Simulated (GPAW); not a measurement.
# RhCl3 monolayer in an electric field

Aim: the dipole that a field along the normal induces in RhCl3 monolayer.

Method: GPAW, PAW setups; layer in a repeated cell with vacuum, relaxation of atoms and in-plane cell, in the first sound run; inputs show where later runs differ, in GPAW 26.7.0.

Report form: the programs' logs are mostly left out.

## Step 1: Starting point

The cell holds 8 atoms: 6 Cl and 2 Rh. Cell: a = 6.052 Å, b = 6.052 Å, c = 18.759 Å, α = 90.0°, β = 90.0°, γ = 120.0°. Vacuum lies along c.

## Step 2: Relaxing the atoms

Forces are removed first; all later runs use this geometry.

run.py reads:

```python
import json
import numpy as np
from ase import Atoms
from ase.filters import FrechetCellFilter
from ase.optimize import BFGS
from gpaw import GPAW, PW

slab = Atoms(
    ['Cl', 'Cl', 'Cl', 'Rh', 'Rh', 'Cl', 'Cl', 'Cl'],
    positions=[
        [3.87296, 0.00000, 8.00000],
        [-1.93648, 3.35408, 8.00000],
        [1.08927, 1.88667, 8.00000],
        [-0.00000, 3.49384, 9.37974],
        [3.02575, 1.74692, 9.37974],
        [2.17854, 0.00000, 10.75948],
        [-1.08927, 1.88667, 10.75948],
        [1.93648, 3.35408, 10.75948]],
    cell=[[6.0515, 0.0, 0.0], [-3.02575, 5.24075, 0.0], [0.0, 0.0, 18.7595]],
    pbc=[True, True, True])

slab.calc = GPAW(mode=PW(600), xc='PBE', kpts={'size': (6, 6, 1), 'gamma': True},
                 occupations={'name': 'fermi-dirac', 'width': 0.05}, nbands='160%',
                 convergence={'density': 1e-05}, maxiter=200,
                 symmetry={'tolerance': 1e-3}, txt='slab.txt')
result = {}
# The in-plane cell is free; stress needs a cell that repeats along all three vectors
path = []
opt = BFGS(FrechetCellFilter(slab, mask=[1, 1, 0, 0, 0, 1]), maxstep=0.2)
opt.attach(lambda: path.append((slab.get_potential_energy(), slab.positions.tolist(), slab.get_forces().tolist())))
result['relaxed'] = bool(opt.run(fmax=0.02, steps=45))
result['path'] = path
result['cell'] = slab.cell.tolist()
print('in-plane lattice', slab.cell.cellpar().round(4)[[0, 1, 5]])
energy = slab.get_potential_energy()
fermi = slab.calc.get_fermi_level()
v = slab.calc.get_electrostatic_potential().mean((0, 1)) - fermi
n = slab.calc.get_pseudo_density().mean((0, 1))
L = slab.cell[2, 2]
z = np.arange(len(v)) * L / len(v)
low, high = slab.positions[:, 2].min(), slab.positions[:, 2].max()
below, above = np.interp([low - 5.8, high + 5.8], z, v)
slopes = [np.interp(x, z, np.gradient(v, z)) for x in (low - 5.8, high + 5.8)]
eps = np.array([[slab.calc.get_eigenvalues(k, s) for k in range(len(slab.calc.get_ibz_k_points()))]
                for s in range(slab.calc.get_number_of_spins())]) - fermi
top, bottom = eps[eps < 0].max(), eps[eps > 0].min()
dipole = slab.get_dipole_moment()[2]
print(f'energy {energy:.4f} eV, Fermi level {fermi:.4f} eV, dipole {dipole:.5f} e A')
print(f'potential 5.8 A off the faces, from the Fermi level: lower {below:.4f} eV, upper {above:.4f} eV')
print(f'slope of the potential there: lower {slopes[0]:.5f}, upper {slopes[1]:.5f} eV/A')
print(f'nearest levels on the mesh: {top:.4f} and {bottom:.4f} eV')
print('magnetic moment', round(slab.get_magnetic_moment(), 3))
result.update(energy=energy, fermi=fermi, dipole=dipole, below=below, above=above, slopes=slopes, edges=[top, bottom],
              z=z.tolist(), v=v.tolist(), n=n.tolist(), positions=slab.positions.tolist(),
              forces=slab.get_forces(apply_constraint=False).tolist(), moments=slab.get_magnetic_moments().tolist())
json.dump(result, open('result.json', 'w'))
```

Command:

```bash
$ OMP_NUM_THREADS=1 OPENBLAS_NUM_THREADS=1 python run.py
```

Wall time 14 min (1 thread of AMD EPYC 9R14 (Zen 4), shared host); peak memory 0.88 GiB.

This run has no spin polarisation, although Rh can carry a moment.

Numbers from this step:

| Property | Result |
| --- | --- |
| dipole along the normal | -4.85e-4 e·Å |
| levels nearest the Fermi level on the mesh | -0.7842, 0.8374 eV from the Fermi level |

Table of electrostatic potential energy of an electron (without an applied field's), less the Fermi level, planar mean by z:

z (Å), electrostatic potential energy of an electron (without an applied field's), less the Fermi level, planar mean (eV) and a bar from the least value:
```
        0        5.8 ##############################
        1        5.8 ##############################
        2        5.8 ##############################
        3        5.8 ##############################
        4        5.8 ##############################
        5        5.8 ##############################
        6        5.8 ##############################
        7        4.6 ############################
        8      -13.8 
        9       -4.9 ##############
       10       -3.4 ################
       11       -7.4 ##########
       12        5.3 #############################
       13        5.8 ##############################
       14        5.8 ##############################
       15        5.8 ##############################
       16        5.8 ##############################
       17        5.8 ##############################
       18        5.8 ##############################
```

Table of pseudo valence density, planar mean by z:

| z (Å) | pseudo valence density, planar mean (e/Å³) |
| --- | --- |
| 0.00 | 0 |
| 0.52 | 0 |
| 1.04 | 0 |
| 1.56 | 0 |
| 2.08 | 0 |
| 2.43 | 0 |
| 2.95 | 0 |
| 3.47 | 0 |
| 4.00 | 4.0e-6 |
| 4.52 | 2.0e-5 |
| 5.04 | 1.0e-4 |
| 5.56 | 5.7e-4 |
| 6.08 | 0.00321 |
| 6.60 | 0.0190 |
| 6.95 | 0.0625 |
| 7.47 | 0.294 |
| 7.99 | 0.421 |
| 8.51 | 0.492 |
| 9.03 | 0.650 |
| 9.55 | 0.929 |
| 10.07 | 0.453 |
| 10.60 | 0.448 |
| 11.12 | 0.395 |
| 11.64 | 0.111 |
| 11.99 | 0.0345 |
| 12.51 | 0.00577 |
| 13.03 | 0.00101 |
| 13.55 | 1.8e-4 |
| 14.07 | 3.4e-5 |
| 14.59 | 6.4e-6 |
| 15.11 | 1.4e-6 |
| 15.63 | 0 |
| 16.15 | 0 |
| 16.50 | 0 |
| 17.02 | 0 |
| 17.54 | 0 |
| 18.06 | 0 |
| 18.59 | 0 |

The relaxation lowered the energy of the cell by 0.0670 eV (energies extrapolated to zero smearing; the optimiser's log prints free energies). The largest force left on a free atom is 0.0086 eV/Å.

## Step 3: Plane waves, PBE

The work function is the vacuum plateau of the electrostatic potential less the Fermi level; a dipole layer lets the two faces have plateaus of their own.

This step: GPAW, PAW setups; slab in vacuum (GPAW 26.7.0).

The cell differs from the one that the last finished run ended in (c 18.759 → 18.634 Å).

run.py reads:

```python
import json
import numpy as np
from ase import Atoms
from gpaw import GPAW, PW

slab = Atoms(
    ['Cl', 'Cl', 'Cl', 'Rh', 'Rh', 'Cl', 'Cl', 'Cl'],
    positions=[
        [3.93010, -0.00000, 8.00000],
        [-1.96505, 3.40356, 8.00000],
        [1.07619, 1.86401, 8.00000],
        [0.00000, 3.51172, 9.31714],
        [3.04124, 1.75586, 9.31714],
        [2.15238, 0.00000, 10.63428],
        [-1.07619, 1.86401, 10.63428],
        [1.96505, 3.40356, 10.63428]],
    cell=[[6.08247, 0.0, 0.0], [-3.04124, 5.26757, 0.0], [0.0, 0.0, 18.6343]],
    pbc=[True, True, False])

slab.calc = GPAW(mode=PW(400), xc='PBE', kpts={'size': (6, 6, 1), 'gamma': True},
                 occupations={'name': 'fermi-dirac', 'width': 0.05}, nbands='160%',
                 convergence={'density': 1e-05}, maxiter=200,
                 poissonsolver={'dipolelayer': 'xy'},
                 symmetry={'tolerance': 1e-3}, txt='slab.txt')
result = {}
energy = slab.get_potential_energy()
fermi = slab.calc.get_fermi_level()
v = slab.calc.get_electrostatic_potential().mean((0, 1)) - fermi
n = slab.calc.get_pseudo_density().mean((0, 1))
L = slab.cell[2, 2]
z = np.arange(len(v)) * L / len(v)
low, high = slab.positions[:, 2].min(), slab.positions[:, 2].max()
below, above = np.interp([low - 5.8, high + 5.8], z, v)
slopes = [np.interp(x, z, np.gradient(v, z)) for x in (low - 5.8, high + 5.8)]
eps = np.array([[slab.calc.get_eigenvalues(k, s) for k in range(len(slab.calc.get_ibz_k_points()))]
                for s in range(slab.calc.get_number_of_spins())]) - fermi
top, bottom = eps[eps < 0].max(), eps[eps > 0].min()
dipole = slab.get_dipole_moment()[2]
print(f'energy {energy:.4f} eV, Fermi level {fermi:.4f} eV, dipole {dipole:.5f} e A')
print(f'potential 5.8 A off the faces, from the Fermi level: lower {below:.4f} eV, upper {above:.4f} eV')
print(f'slope of the potential there: lower {slopes[0]:.5f}, upper {slopes[1]:.5f} eV/A')
print(f'nearest levels on the mesh: {top:.4f} and {bottom:.4f} eV')
print('magnetic moment', round(slab.get_magnetic_moment(), 3))
result.update(energy=energy, fermi=fermi, dipole=dipole, below=below, above=above, slopes=slopes, edges=[top, bottom],
              z=z.tolist(), v=v.tolist(), n=n.tolist(), positions=slab.positions.tolist(),
              forces=slab.get_forces(apply_constraint=False).tolist(), moments=slab.get_magnetic_moments().tolist())
json.dump(result, open('result.json', 'w'))
```

The job ended after 72 s (1 thread; peak memory 0.37 GiB).

Numbers from this step:

| Property | Result |
| --- | --- |
| dipole along the normal | -5.19e-4 e·Å |
| levels nearest the Fermi level on the mesh | -0.7847, 0.8377 eV from the Fermi level |
| upper work function | 5.799 eV |
| lower work function | 5.795 eV |
| upper ionisation energy | 6.583 eV |

Table of electrostatic potential energy of an electron (without an applied field's), less the Fermi level, planar mean by z:

| z (Å) | electrostatic potential energy of an electron (without an applied field's), less the Fermi level, planar mean (eV) |
| --- | --- |
| 0.0 | 5.80 |
| 0.5 | 5.80 |
| 1.0 | 5.80 |
| 1.5 | 5.80 |
| 2.0 | 5.80 |
| 2.5 | 5.80 |
| 3.0 | 5.80 |
| 3.5 | 5.80 |
| 4.0 | 5.80 |
| 4.5 | 5.79 |
| 5.0 | 5.79 |
| 5.5 | 5.79 |
| 6.0 | 5.74 |
| 6.5 | 5.53 |
| 7.0 | 4.34 |
| 7.5 | -1.82 |
| 8.0 | -14.2 |
| 8.5 | -4.68 |
| 9.0 | -5.55 |
| 9.5 | -6.88 |
| 10.0 | -3.54 |
| 10.5 | -12.9 |
| 11.0 | -5.43 |
| 11.5 | 3.52 |
| 12.0 | 5.38 |
| 12.5 | 5.72 |
| 13.0 | 5.78 |
| 13.5 | 5.80 |
| 14.0 | 5.80 |
| 14.5 | 5.80 |
| 15.0 | 5.80 |
| 15.5 | 5.80 |
| 16.0 | 5.80 |
| 16.5 | 5.80 |
| 17.0 | 5.80 |
| 17.5 | 5.80 |
| 18.0 | 5.80 |
| 18.5 | 5.80 |

Table of pseudo valence density, planar mean by z:

| z (Å) | pseudo valence density, planar mean (e/Å³) |
| --- | --- |
| 4 | 5.9e-6 |
| 5 | 1.2e-4 |
| 6 | 0.00304 |
| 7 | 0.0943 |
| 8 | 0.435 |
| 9 | 0.710 |
| 10 | 0.459 |
| 11 | 0.411 |
| 12 | 0.0268 |
| 13 | 9.4e-4 |
| 14 | 3.6e-5 |

The layer is gapped, so the Fermi level lies somewhere inside the gap, set by smearing and numerics, and these work functions are no property of the material; the band edges below the vacuum level are. The potential is flat to 1.4e-5 eV/Å where it is read, so the vacuum is wide enough.

## Step 4: Field on

A uniform field along the normal polarises the slab; the atoms stay fixed, so this is the electronic response alone.

Edit run.py of step 3 so:

```diff
@@ -4,2 +4,3 @@
 from gpaw import GPAW, PW
+from gpaw.external import ConstantElectricField
 
@@ -23,2 +24,3 @@
                  poissonsolver={'dipolelayer': 'xy'},
+                 external=ConstantElectricField(-0.2, [0, 0, 1]),
                  symmetry={'tolerance': 1e-3}, txt='slab.txt')
```

The job ended after 3.6 min (1 thread; peak memory 0.56 GiB).

This step gave:

| Quantity | Value |
| --- | --- |
| dipole along the normal | -0.1453 e·Å |
| levels nearest the Fermi level on the mesh | -0.7843, 0.8374 eV from the Fermi level |
| potential below the slab, the applied field's own ramp left out | 5.388 eV from the Fermi level |
| potential above the slab, the applied field's own ramp left out | 6.209 eV from the Fermi level |

The electrostatic potential energy of an electron (without an applied field's), less the Fermi level, planar mean by z:

| z (Å) | electrostatic potential energy of an electron (without an applied field's), less the Fermi level, planar mean (eV) |
| --- | --- |
| 0.0 | 5.80 |
| 0.5 | 5.39 |
| 1.0 | 5.39 |
| 1.5 | 5.39 |
| 2.0 | 5.39 |
| 2.5 | 5.39 |
| 3.0 | 5.39 |
| 3.5 | 5.39 |
| 4.0 | 5.39 |
| 4.5 | 5.39 |
| 5.0 | 5.39 |
| 5.5 | 5.38 |
| 6.0 | 5.34 |
| 6.5 | 5.13 |
| 7.0 | 3.97 |
| 7.5 | -2.13 |
| 8.0 | -14.4 |
| 8.5 | -4.82 |
| 9.0 | -5.61 |
| 9.5 | -6.85 |
| 10.0 | -3.42 |
| 10.5 | -12.7 |
| 11.0 | -5.14 |
| 11.5 | 3.88 |
| 12.0 | 5.77 |
| 12.5 | 6.12 |
| 13.0 | 6.19 |
| 13.5 | 6.20 |
| 14.0 | 6.21 |
| 14.5 | 6.21 |
| 15.0 | 6.21 |
| 15.5 | 6.21 |
| 16.0 | 6.21 |
| 16.5 | 6.21 |
| 17.0 | 6.21 |
| 17.5 | 6.21 |
| 18.0 | 6.21 |
| 18.5 | 5.96 |

The dipole is now -0.145 e Å, against -5.2e-4 in the run without a field.

## Step 5: Field on

Edit run.py of step 4 so:

```diff
@@ -24,3 +24,3 @@
                  poissonsolver={'dipolelayer': 'xy'},
-                 external=ConstantElectricField(-0.2, [0, 0, 1]),
+                 external=ConstantElectricField(-0.1, [0, 0, 1]),
                  symmetry={'tolerance': 1e-3}, txt='slab.txt')
```

Elapsed: 3.4 min, on 1 thread; peak memory 0.56 GiB.

This step gave:

```yaml
dipole_along_the_normal: -0.07265 e·Å
levels_nearest_the_fermi_level_on_the_mesh: -0.7844, 0.8376 eV from the Fermi level
potential_below_the_slab_the_applied_field_s_own_ramp_left_out: 5.592 eV from the Fermi level
potential_above_the_slab_the_applied_field_s_own_ramp_left_out: 6.003 eV from the Fermi level
```

Table of electrostatic potential energy of an electron (without an applied field's), less the Fermi level, planar mean by z:

| z (Å) | electrostatic potential energy of an electron (without an applied field's), less the Fermi level, planar mean (eV) |
| --- | --- |
| 0.0 | 5.80 |
| 0.5 | 5.59 |
| 1.0 | 5.59 |
| 1.5 | 5.59 |
| 2.0 | 5.59 |
| 2.5 | 5.59 |
| 3.0 | 5.59 |
| 3.5 | 5.59 |
| 4.0 | 5.59 |
| 4.5 | 5.59 |
| 5.0 | 5.59 |
| 5.5 | 5.58 |
| 6.0 | 5.54 |
| 6.5 | 5.33 |
| 7.0 | 4.15 |
| 7.5 | -1.97 |
| 8.0 | -14.3 |
| 8.5 | -4.75 |
| 9.0 | -5.58 |
| 9.5 | -6.86 |
| 10.0 | -3.48 |
| 10.5 | -12.8 |
| 11.0 | -5.28 |
| 11.5 | 3.70 |
| 12.0 | 5.58 |
| 12.5 | 5.92 |
| 13.0 | 5.99 |
| 13.5 | 6.00 |
| 14.0 | 6.00 |
| 14.5 | 6.00 |
| 15.0 | 6.00 |
| 15.5 | 6.00 |
| 16.0 | 6.00 |
| 16.5 | 6.00 |
| 17.0 | 6.00 |
| 17.5 | 6.00 |
| 18.0 | 6.00 |
| 18.5 | 5.88 |

The dipole is now -0.0726 e Å, against -5.2e-4 in the run without a field.

## Step 6: In a field

Edit run.py of step 5 so:

```diff
@@ -24,3 +24,3 @@
                  poissonsolver={'dipolelayer': 'xy'},
-                 external=ConstantElectricField(-0.1, [0, 0, 1]),
+                 external=ConstantElectricField(-0.05, [0, 0, 1]),
                  symmetry={'tolerance': 1e-3}, txt='slab.txt')
```

Elapsed: 3.4 min, on 1 thread; peak memory 0.56 GiB.

## Step 7: Field on

Edit run.py of step 6 so:

```diff
@@ -24,3 +24,3 @@
                  poissonsolver={'dipolelayer': 'xy'},
-                 external=ConstantElectricField(-0.05, [0, 0, 1]),
+                 external=ConstantElectricField(0.05, [0, 0, 1]),
                  symmetry={'tolerance': 1e-3}, txt='slab.txt')
```

Elapsed: 3.4 min, on 1 thread; peak memory 0.56 GiB.

## Step 8: In a field

Edit run.py of step 7 so:

```diff
@@ -24,3 +24,3 @@
                  poissonsolver={'dipolelayer': 'xy'},
-                 external=ConstantElectricField(0.05, [0, 0, 1]),
+                 external=ConstantElectricField(0.1, [0, 0, 1]),
                  symmetry={'tolerance': 1e-3}, txt='slab.txt')
```

The job ended after 3.4 min (1 thread; peak memory 0.58 GiB).

The electrostatic potential energy of an electron (without an applied field's), less the Fermi level, planar mean by z:

| z (Å) | electrostatic potential energy of an electron (without an applied field's), less the Fermi level, planar mean (eV) |
| --- | --- |
| 0.0 | 5.80 |
| 0.5 | 6.00 |
| 1.0 | 6.00 |
| 1.5 | 6.00 |
| 2.0 | 6.00 |
| 2.5 | 6.00 |
| 3.0 | 6.00 |
| 3.5 | 6.00 |
| 4.0 | 6.00 |
| 4.5 | 6.00 |
| 5.0 | 6.00 |
| 5.5 | 5.99 |
| 6.0 | 5.95 |
| 6.5 | 5.73 |
| 7.0 | 4.52 |
| 7.5 | -1.66 |
| 8.0 | -14.1 |
| 8.5 | -4.60 |
| 9.0 | -5.52 |
| 9.5 | -6.90 |
| 10.0 | -3.60 |
| 10.5 | -13.0 |
| 11.0 | -5.58 |
| 11.5 | 3.34 |
| 12.0 | 5.18 |
| 12.5 | 5.52 |
| 13.0 | 5.58 |
| 13.5 | 5.59 |
| 14.0 | 5.59 |
| 14.5 | 5.59 |
| 15.0 | 5.59 |
| 15.5 | 5.59 |
| 16.0 | 5.59 |
| 16.5 | 5.59 |
| 17.0 | 5.59 |
| 17.5 | 5.59 |
| 18.0 | 5.59 |
| 18.5 | 5.72 |

The dipole is now 0.0726 e Å, against -5.2e-4 in the run without a field.

## Step 9: Field on

Edit run.py of step 8 so:

```diff
@@ -24,3 +24,3 @@
                  poissonsolver={'dipolelayer': 'xy'},
-                 external=ConstantElectricField(0.1, [0, 0, 1]),
+                 external=ConstantElectricField(0.2, [0, 0, 1]),
                  symmetry={'tolerance': 1e-3}, txt='slab.txt')
```

Run time: 3.4 min. Hardware: 1 thread; peak memory 0.56 GiB.

The dipole is now 0.145 e Å, against -5.2e-4 in the run without a field.

## Step 10: Field on

Edit run.py of step 9 so:

```diff
@@ -24,3 +24,3 @@
                  poissonsolver={'dipolelayer': 'xy'},
-                 external=ConstantElectricField(0.2, [0, 0, 1]),
+                 external=ConstantElectricField(0.3, [0, 0, 1]),
                  symmetry={'tolerance': 1e-3}, txt='slab.txt')
```

It took 3.4 min on 1 thread; peak memory 0.56 GiB.

(Continued in part 2 of 2.)

[Logs are printed without paths, hosts, clocks, repeated set-up lines and the standing remarks that a program may print on its own settings, such as how far it seeks lower states.]

[Hosts, paths, dates, database ids (printed as entryN), source tags and the programs' standing remarks are cut or masked in the printed files.]
